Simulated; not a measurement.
# The MXene Zr3N2 with O ends: bands and core levels

Aim: core-level components, unfolded bands and work function of the MXene Zr3N2 with O ends.

Main program and level: unnamed code; DFT, PBE, plane-wave PAW, default files, scalar-relativistic.

### 1. Set-up

The cell holds 7 atoms: 2 O, 3 Zr and 2 N. Cell: a = 3.300 Å, b = 3.300 Å, c = 21.700 Å, α = 90.0°, β = 90.0°, γ = 120.0°. It derives from Zr3N2. How the cell was made: MXene sheet; termination: O; lattice typed at the start. Regions: L1, 1 atom (1 O); L2, 1 atom (1 Zr); L3, 1 atom (1 N); in, 2 atoms (1 Zr and 1 N); rest, 2 atoms (1 Zr and 1 O). Vacuum lies along c.

### 2. Relaxing the atoms

The cut or typed positions aren't at rest, and spectra shift with geometry, so the relaxation comes first.

Input file input.yaml:

```yaml
crystal:
  lattice:
    - [3.3, 0.0, 0.0]
    - [-1.65, 2.8578838325, 0.0]
    - [0.0, 0.0, 21.7]
  atoms:
    - { symbol: O, position: [0.666666667, 0.333333333, 0.65437788] }
    - { symbol: Zr, position: [0.333333333, 0.666666667, 0.610599078] }
    - { symbol: "N", position: [0.0, 0.0, 0.555299539] }
    - { symbol: Zr, position: [0.666666667, 0.333333333, 0.5] }
    - { symbol: "N", position: [0.333333333, 0.666666667, 0.444700461] }
    - { symbol: Zr, position: [0.0, 0.0, 0.389400922] }
    - { symbol: O, position: [0.666666667, 0.333333333, 0.34562212] }
kpoints:
  mp_grid: { grid: [12, 12, 1] }
scf:
  occupations: { method: fermi_dirac, width: 0.05 }
  n_extra_bands: 8
hamiltonian:
  xc: pbe
  pseudopotentials: { kind: paw }
output:
  forces: true
  write_potential: true
  volumetric_format: []
relax:
  f_tol: 0.03
  max_steps: 45
  cell: { fix: [c, alpha, beta] }
```

Run with:

```bash
dft run input.yaml --threads 4 --pin off --max-ram 6144MiB --backend cpu --events-out ev --progress --plain --runs-dir out
```

Numbers of over 12 decimals in the logs are rounded to 6 here.

What it wrote:

```text
scf.n_extra_bands = 8 over 29 filled bands (N_el = 58.0): the run solves 37 bands
Engine: dft, aarch64-unknown-linux-gnu
Pseudopotentials: kind: paw
Pseudopotential: O, paw, valence charge 6, recommended cutoff 420 eV (normal), O.paw
Pseudopotential: Zr, paw, valence charge 12, recommended cutoff 420 eV (normal), Zr.paw
Pseudopotential: N, paw, valence charge 5, recommended cutoff 420 eV (normal), N.paw
Functional definition: PBE
  parameter kappa = 0.804
  parameter beta = 0.066725
  exchange = pbe_x(kappa = kappa, mu = beta*pi^2/3)
  correlation = pbe_c(beta = beta)
Crystal: 7 atoms, lattice volume = 204.653 Å³
Basis set: ecut = 420 eV, 4057 PW (Γ), exchange–correlation on 48×48×300 points (8 copies of the dense FFT grid, shifted against one another)
Bands: 37, of which v1, the nominal top of the filled ones, is band 29 counted from 1 (28 counted from 0)
Symmetry: 12 space group operations
Space group: P-3m1 (ITA 164), of the structure as read, at distance tolerance 5.9e-5 Å
k-points: 19 of 144
Non-local potential: O, projectors of the file, l = 0: 2, l = 1: 2, l = 2: 1
Non-local potential: Zr, projectors of the file, l = 0: 3, l = 1: 2, l = 2: 2, l = 3: 2
Non-local potential: N, projectors of the file, l = 0: 2, l = 1: 2, l = 2: 1
PAW form: soft (Blöchl's): semilocal exchange-correlation on the pseudo side does not see the compensation charge
PAW one-centre angular grid: O, 110 points (default); XC on 64 Gauss nodes
PAW one-centre angular grid: Zr, 590 points (default); XC on 64 Gauss nodes
PAW one-centre angular grid: N, 110 points (default); XC on 64 Gauss nodes
Initial density: superposition of atomic densities (neutral atoms: chi_scale 0, normalization atom), corrected by the library's trained network
Initial wavefunctions: pseudopotential atomic-orbital guess
Functional: x = pbe(κ = 0.804, μ = 0.219515), c = pbe(β = 0.066725)
SCF iter   1: F=—  HF=-14465.095031 eV  |F-HF|=—  |Δ(HF+E_count)|=         —  Δρ=3.54e-3  dr2=2.77e-2  ethr=1.77e-3  ⟨swp⟩=7.6  Hψ=3371  notcnv=0  defer=2
preconditioner: auto → LDOS  [metal: Δε(μ)=0.092 eV  Ē_g=17.058 eV  σ=0.050 eV  W_gap=0.43  n_scr=20 (ndim 8)  ℏωp=18.7 eV  f_vac=0.578  D(μ)=1.54/eV (n_scr^D=8)  β→1.0]
SCF iter   2: F=—  HF=-14465.096085 eV  |F-HF|=—  |Δ(HF+E_count)|=   1.05e-3  Δρ=3.65e-3  dr2=2.73e-2  ethr=4.78e-5  ⟨swp⟩=3.6  Hψ=1793  notcnv=0  defer=41
SCF iter   3: F=—  HF=-14465.090950 eV  |F-HF|=—  |Δ(HF+E_count)|=   5.14e-3  Δρ=6.48e-4  dr2=7.88e-4  ethr=4.71e-5  ⟨swp⟩=2.0  Hψ=1088  notcnv=0  defer=41
SCF iter   4: F=—  HF=-14465.090930 eV  |F-HF|=—  |Δ(HF+E_count)|=   1.92e-5  Δρ=2.05e-4  dr2=7.99e-5  ethr=1.36e-6  ⟨swp⟩=2.6  Hψ=1091  notcnv=0  defer=41
SCF iter   5: F=—  HF=-14465.090741 eV  |F-HF|=—  |Δ(HF+E_count)|=   1.90e-4  Δρ=5.26e-5  dr2=7.19e-6  ethr=1.38e-7  ⟨swp⟩=2.6  Hψ=1105  notcnv=0  defer=41
SCF iter   6: F=—  HF=-14465.090742 eV  |F-HF|=—  |Δ(HF+E_count)|=   1.12e-6  Δρ=1.48e-5  dr2=3.23e-7  ethr=1.24e-8  ⟨swp⟩=2.2  Hψ=1050  notcnv=0  defer=41
SCF iter   7: F=-14465.090743 eV  HF=-14465.090742 eV  |F-HF|=1.90e-7  |Δ(HF+E_count)|=   5.22e-7  Δρ=3.62e-6  dr2=1.61e-8  ethr=1.72e-10  ⟨swp⟩=12.0  Hψ=6008  notcnv=0
SCF 1 converged in 7 iterations: F = -14465.090743 eV  dr2 = 1.61e-8
  greatest PAW one-centre occupation: 0.996 electrons in one spin orbital (limit 2), on the Zr atom at site 3 (counted from 0), in its partial waves of l = 0
relax step   1: F+E_penalty+E_count = -14465.09074261 eV  Δ(F+E_penalty+E_count) = +0.000e0 eV  max|allowed force component| = 2.125e0 eV/Å  Δτ_max = 0.0000 Å  P = +4.496 GPa  Ω = 204.653 Å³  fix = [c, alpha, beta]  reactions: c +10.028 GPa  (7 SCF iters, dr2 threshold 1.00e-7 eV, accepted)
Crystal: 7 atoms, lattice volume = 204.857 Å³
Initial density: handed on by an earlier stage of this run
Initial wavefunctions: those handed on with the density
iter 1 solved again at ethr=9.48e-4 eV; its pass at ethr=3.10e-3 eV (dr2=5.50e-1 eV) is discarded
SCF iter   1: F=—  HF=-14465.750025 eV  |F-HF|=—  |Δ(HF+E_count)|=         —  Δρ=1.46e-2  dr2=5.57e-1  ethr=9.48e-4  ⟨swp⟩=1.4  Hψ=3967  notcnv=0
preconditioner: auto → LDOS  [metal: Δε(μ)=0.015 eV  Ē_g=9.960 eV  σ=0.050 eV  W_gap=0.08  n_scr=20 (ndim 8)  ℏωp=15.1 eV  f_vac=0.556  D(μ)=1.91/eV (n_scr^D=8)  β→1.0]
SCF iter   2: F=—  HF=-14465.687836 eV  |F-HF|=—  |Δ(HF+E_count)|=   6.22e-2  Δρ=9.34e-3  dr2=1.63e-1  ethr=9.48e-4  ⟨swp⟩=3.0  Hψ=1220  notcnv=0  defer=3
SCF iter   3: F=—  HF=-14465.654083 eV  |F-HF|=—  |Δ(HF+E_count)|=   3.38e-2  Δρ=2.87e-3  dr2=1.63e-2  ethr=2.81e-4  ⟨swp⟩=2.2  Hψ=1308  notcnv=0  defer=25
SCF iter   4: F=—  HF=-14465.651585 eV  |F-HF|=—  |Δ(HF+E_count)|=   2.50e-3  Δρ=4.97e-4  dr2=7.48e-4  ethr=2.82e-5  ⟨swp⟩=2.2  Hψ=1112  notcnv=0  defer=25
SCF iter   5: F=—  HF=-14465.651500 eV  |F-HF|=—  |Δ(HF+E_count)|=   8.54e-5  Δρ=1.65e-4  dr2=6.30e-5  ethr=1.29e-6  ⟨swp⟩=2.1  Hψ=999  notcnv=0  defer=25
SCF iter   6: F=—  HF=-14465.651338 eV  |F-HF|=—  |Δ(HF+E_count)|=   1.61e-4  Δρ=4.95e-5  dr2=6.25e-6  ethr=1.09e-7  ⟨swp⟩=2.0  Hψ=999  notcnv=0  defer=25
SCF iter   7: F=-14465.651340 eV  HF=-14465.651340 eV  |F-HF|=9.48e-8  |Δ(HF+E_count)|=   1.20e-6  Δρ=1.00e-5  dr2=2.07e-7  ethr=1.21e-9  ⟨swp⟩=12.1  Hψ=6060  notcnv=0
SCF 2 converged in 7 iterations: F = -14465.651340 eV  dr2 = 2.07e-7
relax step   2: F+E_penalty+E_count = -14465.65133966 eV  Δ(F+E_penalty+E_count) = -5.606e-1 eV  max|allowed force component| = 6.324e-1 eV/Å  Δτ_max = 0.1945 Å  P = +0.441 GPa  Ω = 204.857 Å³  energy of the carried Pulay correction = -2.556e-4 eV  fix = [c, alpha, beta]  reactions: c +2.900 GPa  (7 SCF iters, dr2 threshold 7.00e-7 eV, accepted)
Crystal: 7 atoms, lattice volume = 204.266 Å³
iter 1 solved again at ethr=4.61e-4 eV; its pass at ethr=3.10e-3 eV (dr2=2.67e-1 eV) is discarded
SCF iter   1: F=—  HF=-14465.775343 eV  |F-HF|=—  |Δ(HF+E_count)|=         —  Δρ=7.15e-3  dr2=2.68e-1  ethr=4.61e-4  ⟨swp⟩=1.9  Hψ=3512  notcnv=0
preconditioner: auto → LDOS  [metal: Δε(μ)=0.039 eV  Ē_g=9.831 eV  σ=0.050 eV  W_gap=0.19  n_scr=20 (ndim 8)  ℏωp=15.1 eV  f_vac=0.554  D(μ)=1.89/eV (n_scr^D=8)  β→1.0]
SCF iter   2: F=—  HF=-14465.739808 eV  |F-HF|=—  |Δ(HF+E_count)|=   3.55e-2  Δρ=4.67e-3  dr2=9.72e-2  ethr=4.61e-4  ⟨swp⟩=3.3  Hψ=1421  notcnv=0
SCF iter   3: F=—  HF=-14465.714249 eV  |F-HF|=—  |Δ(HF+E_count)|=   2.56e-2  Δρ=6.97e-4  dr2=1.89e-3  ethr=1.68e-4  ⟨swp⟩=2.4  Hψ=1196  notcnv=0  defer=16
SCF iter   4: F=—  HF=-14465.714125 eV  |F-HF|=—  |Δ(HF+E_count)|=   1.24e-4  Δρ=3.22e-4  dr2=1.82e-4  ethr=3.26e-6  ⟨swp⟩=2.3  Hψ=1097  notcnv=0  defer=16
[...]
SCF 3 converged in 7 iterations: F = -14465.713929 eV  dr2 = 4.80e-8
relax step   3: F+E_penalty+E_count = -14465.71392929 eV  Δ(F+E_penalty+E_count) = -6.259e-2 eV  max|allowed force component| = 3.768e-1 eV/Å  Δτ_max = 0.1103 Å  P = -1.605 GPa  Ω = 204.266 Å³  energy of the carried Pulay correction = +4.856e-4 eV  fix = [c, alpha, beta]  reactions: c -0.247 GPa  (7 SCF iters, dr2 threshold 7.00e-7 eV, accepted)
[...]
relax step   4: F+E_penalty+E_count = -14465.75378876 eV  Δ(F+E_penalty+E_count) = -3.986e-2 eV  max|allowed force component| = 3.317e-1 eV/Å  Δτ_max = 0.0222 Å  P = -0.190 GPa  Ω = 200.591 Å³  energy of the carried Pulay correction = +5.148e-3 eV  fix = [c, alpha, beta]  reactions: c -0.092 GPa  (6 SCF iters, dr2 threshold 7.00e-7 eV, accepted)
[...]
relax step   5: F+E_penalty+E_count = -14465.76177132 eV  Δ(F+E_penalty+E_count) = -7.983e-3 eV  max|allowed force component| = 1.254e-1 eV/Å  Δτ_max = 0.0172 Å  P = -0.028 GPa  Ω = 200.162 Å³  energy of the carried Pulay correction = +5.698e-3 eV  fix = [c, alpha, beta]  reactions: c -0.014 GPa  (5 SCF iters, dr2 threshold 7.00e-7 eV, accepted)
[...]
relax step   6: F+E_penalty+E_count = -14465.76303525 eV  Δ(F+E_penalty+E_count) = -1.264e-3 eV  max|allowed force component| = 6.888e-3 eV/Å  Δτ_max = 0.0107 Å  P = -0.016 GPa  Ω = 200.121 Å³  energy of the carried Pulay correction = +5.750e-3 eV  fix = [c, alpha, beta]  reactions: c -0.001 GPa  (5 SCF iters, dr2 threshold 7.00e-7 eV, accepted)
[...]
relax step   7: F+E_penalty+E_count = -14465.75793994 eV  Δ(F+E_penalty+E_count) = +5.095e-3 eV  max|allowed force component| = 7.459e-3 eV/Å  Δτ_max = 0.0000 Å  P = -0.057 GPa  Ω = 200.121 Å³  fix = [c, alpha, beta]  reactions: c -0.021 GPa  stress off target by 7.47e-2 GPa on what of the cell is left free  SCF on the basis re-selected at this cell (its energy is not comparable with the rows above)  (6 SCF iters)
[...]
relax step   8: F+E_penalty+E_count = -14465.75814252 eV  Δ(F+E_penalty+E_count) = -2.026e-4 eV  max|allowed force component| = 4.057e-4 eV/Å  Δτ_max = 0.0008 Å  P = -0.003 GPa  Ω = 199.990 Å³  energy of the carried Pulay correction = +1.699e-4 eV  fix = [c, alpha, beta]  reactions: c -0.005 GPa  (5 SCF iters, dr2 threshold 1.39e-8 eV, accepted)
iter 1 solved again at ethr=2.16e-7 eV; its pass at ethr=3.10e-3 eV (dr2=1.25e-4 eV) is discarded
SCF iter   1: F=—  HF=-14465.758162 eV  |F-HF|=—  |Δ(HF+E_count)|=         —  Δρ=4.23e-6  dr2=1.06e-8  ethr=2.16e-7  ⟨swp⟩=4.2  Hψ=5628  notcnv=0
eigensolver tolerance schedule: the retry pair's looser diagonalisation over-reported the residual by 11764.61 of it (diagonalisation noise at 4.51 of the residual, at the tolerance the schedule requests for it); recorded, not acted on — ethr = c·dr2/N_el stays at c = 1.0e-1
preconditioner: auto → LDOS  [metal: Δε(μ)=0.012 eV  Ē_g=9.907 eV  σ=0.050 eV  W_gap=0.06  n_scr=14 (ndim 8)  ℏωp=15.3 eV  f_vac=0.552  D(μ)=1.86/eV (n_scr^D=8)  β→1.0]
SCF iter   2: F=—  HF=-14465.757965 eV  |F-HF|=—  |Δ(HF+E_count)|=   1.97e-4  Δρ=5.03e-6  dr2=3.32e-8  ethr=1.83e-11  ⟨swp⟩=4.8  Hψ=2302  notcnv=0
SCF iter   3: F=—  HF=-14465.757965 eV  |F-HF|=—  |Δ(HF+E_count)|=   6.76e-9  Δρ=8.95e-7  dr2=7.98e-10  ethr=1.83e-11  ⟨swp⟩=2.0  Hψ=1027  notcnv=0
SCF iter   4: F=—  HF=-14465.757965 eV  |F-HF|=—  |Δ(HF+E_count)|=  4.86e-10  Δρ=4.90e-7  dr2=3.00e-10  ethr=1.38e-12  ⟨swp⟩=3.0  Hψ=1585  notcnv=0
SCF iter   5: F=-14465.757965 eV  HF=-14465.757965 eV  |F-HF|=3.64e-12  |Δ(HF+E_count)|=  9.46e-11  Δρ=7.94e-8  dr2=1.57e-11  ethr=1.00e-12  ⟨swp⟩=8.8  Hψ=4537  notcnv=0
SCF 9 converged in 5 iterations: F = -14465.757965 eV  dr2 = 1.57e-11
relax step   9: F+E_penalty+E_count = -14465.75796545 eV  Δ(F+E_penalty+E_count) = +1.771e-4 eV  max|allowed force component| = 4.169e-4 eV/Å  Δτ_max = 0.0000 Å  P = -0.004 GPa  Ω = 199.990 Å³  fix = [c, alpha, beta]  reactions: c -0.005 GPa  stress off target by 3.71e-3 GPa on what of the cell is left free  SCF on the basis re-selected at this cell (its energy is not comparable with the rows above)  (5 SCF iters)
basis re-selected at this cell: Δ(F+E_penalty+E_count) = +1.771e-4 eV, ΔP = -0.001 GPa vs the last step (what re-selecting the basis moved, of the pressure what is left beyond the Pulay correction that the steps carried, after the strain that the cell walked since its last selection, with what the two solves' SCF thresholds leave and, on support functions, any second-order correction that the steps lacked; it is no m [...]
WARN: The output density's exchange-correlation potential varies sharply where the density is thin. Do not read a vacuum level from v_tot or v_xc, or from such a field of the output density. On a cell that repeats whose density bears no net charge and no dipole along the vacuum's axis use v_es (v_loc + v_h of the components); under efield.dipole_correction with no amplitude use v_es + v_field, which holds any externa [...]
SCF converged after 5 iterations
Free energy (F): -14465.757965 eV
Harris-Foulkes:  -14465.757965 eV  (|F-HF|=3.64e-12)
Internal energy: -14465.744009 eV  (E = F + TS)
E sigma→0 (E₀):  -14465.750987 eV
Entropy (-TS):   -0.013957 eV (-1.994 meV/atom)
Fermi energy:    3.997711 eV
--- Per-component energies (eV) ---
  E_band       = -832.530791
  E_kinetic    = 1618.964558
  E_local      = -45908.497055  (includes V_loc(G=0)·N_el)
  E_nonlocal   = 417.832198
  E_hartree    = 22153.694779
  E_xc         = -758.941630
  E_vxc        = -922.095176  (∫ρ·V_xc dr)
  E_paw        = -9429.344605  (= ΣΔE_a)
  E_vpaw       = -346.129619  (= ΣTr[D̂ρ^β])
  E_aug_tail   = 0.005188  (compensation charges beyond the density's cutoff)
  E_ewald      = 17440.542559
  E_smearing   = -0.013957  (= −TS)
  E_closure    = -0.000000  (closes the sum)
  Σ components = -14465.757965   (vs F -14465.757965, Δ=0.00e0)
--- Forces (eV/Å), atoms counted from 1 ---
  atom   1  O      0.00000000    -0.00000000    -0.00041693
  atom   2  Zr     0.00000000    -0.00000000    -0.00034674
  atom   3  N      0.00000000     0.00000000     0.00001736
  atom   4  Zr    -0.00000000     0.00000000     0.00000000
  atom   5  N     -0.00000000    -0.00000000    -0.00001736
  atom   6  Zr     0.00000000     0.00000000     0.00034674
  atom   7  O      0.00000000     0.00000000     0.00041693
  max |Σ_I F_I| component: 2.72e-17 eV/Å
--- Stress (GPa, compression-positive) ---
       -0.003714       0.000000       0.000000
       -0.000000      -0.003714      -0.000000
        0.000000      -0.000000      -0.004986
  P = ⅓ Tr σ = -0.0041 GPa (-0.041 kbar)
--- Band table (eV; the first three rows and the last of 19) ---
  k-point 0: bands = [... 25 lower, 0.7347, 1.0369, 1.0369, 3.9894, 4.0662, 4.0662, 5.0924, 5.0924, ... 4 higher]
  k-point 1: bands = [... 25 lower, 0.6082, 0.8478, 0.8657, 3.7689, 4.2367, 4.2781, 5.1427, 5.2013, ... 4 higher]
  k-point 2: bands = [... 25 lower, 0.0632, 0.5432, 0.7334, 3.2827, 4.6419, 4.7238, 4.9077, 5.6184, ... 4 higher]
  k-point 18: bands = [... 25 lower, -0.3745, -0.3744, -0.1991, 4.6438, 4.6438, 5.5749, 5.7035, 5.7035, ... 4 higher]
--- Relaxed structure (7 steps of the walk, 7 accepted, 2 SCFs on fresh bases) ---
  F+E_penalty+E_count = -14465.75796545 eV   max|allowed force component| = 4.169e-4 eV/Å   (the final SCF, on the basis selected at the relaxed cell)
  cell:  # Å, volume = 199.9899 Å³
    - [3.262187, 0.0, 0]
    - [-1.631093, 2.825136, 0]
    - [0, 0, 21.7]
  atoms:
    - { symbol: O, position: [0.666667, 0.333333, 0.667253] }
    - { symbol: Zr, position: [0.333333, 0.666667, 0.622880] }
    - { symbol: N, position: [1.6286884772467997e-17, -2.9077269684870345e-17, 0.563935] }
    - { symbol: Zr, position: [0.666667, 0.333333, 0.500000] }
    - { symbol: N, position: [0.333333, 0.666667, 0.436065] }
    - { symbol: Zr, position: [6.107009922152973e-18, -2.9077269684870345e-17, 0.377120] }
    - { symbol: O, position: [0.666667, 0.333333, 0.332747] }
```

It took 25 s on 4 threads of Arm Neoverse V1, shared host; peak memory 0.64 GiB; 95 s of CPU time.

Relaxation path:

```tsv
step	energy less that of the first step (eV)	largest force component (eV/Å)	pressure (GPa)	volume (Å³)
1	0.0000	2.1250	4.50	204.65
2	-0.5606	0.6324	0.44	204.86
3	-0.6232	0.3768	-1.60	204.27
4	-0.6630	0.3317	-0.19	200.59
5	-0.6710	0.1254	-0.03	200.16
6	-0.6723	0.0069	-0.02	200.12
7*	-0.6672	0.0075	-0.06	200.12
8	-0.6674	0.0004	0.00	199.99
9*	-0.6672	0.0004	0.00	199.99
```

Relaxation steps marked * repeat the geometry before them on a plane-wave basis chosen anew for their cell, so energy and pressure can jump there.

Forces are held to the 12 operations that the run works with; a distortion that breaks them can't arise in this run.

```tsv
cell as run	before	after	change
a (Å)	3.300	3.262	-1.1 %
b (Å)	3.300	3.262	-1.1 %
```

The atoms that moved most (Å, along periodic axes as changes of fractional coordinates times the final cell, across vacuum about the mean position):

```tsv
atom	dx	dy	dz	length
O7	0.000	0.000	-0.279	0.279
O1	0.000	0.000	0.279	0.279
Zr6	0.000	0.000	-0.266	0.266
Zr2	0.000	0.000	0.266	0.266
N5	0.000	0.000	-0.187	0.187
N3	0.000	0.000	0.187	0.187
```

Numbers from this step:

| Item | Value |
| --- | --- |
| free energy | -14465.7580 eV |
| energy at zero smearing | -14465.7510 eV |
| smearing term TS | 0.01396 eV |
| Fermi energy | 3.998 eV |
| symmetry operations | 12 |
| pressure | -0.004138 GPa |
| work function, upper face | 4.543 eV |
| work function, lower face | 4.543 eV |

The relaxation ends with a largest force component of 4.2e-4 eV/Å.

[end of part 1 of 3]

[Logs are printed without paths, hosts, clocks, repeated set-up lines and the standing remarks that a program may print on its own settings, such as how far it seeks lower states.]

[Hosts, paths, dates, database ids (printed as entryN), source tags and the programs' standing remarks are cut or masked in the printed files.]

[Maps of the electrostatic potential energy from the program leave out the sawtooth potential of an applied field or a dipole correction, so their vacuum need not be flat; work functions include it.]
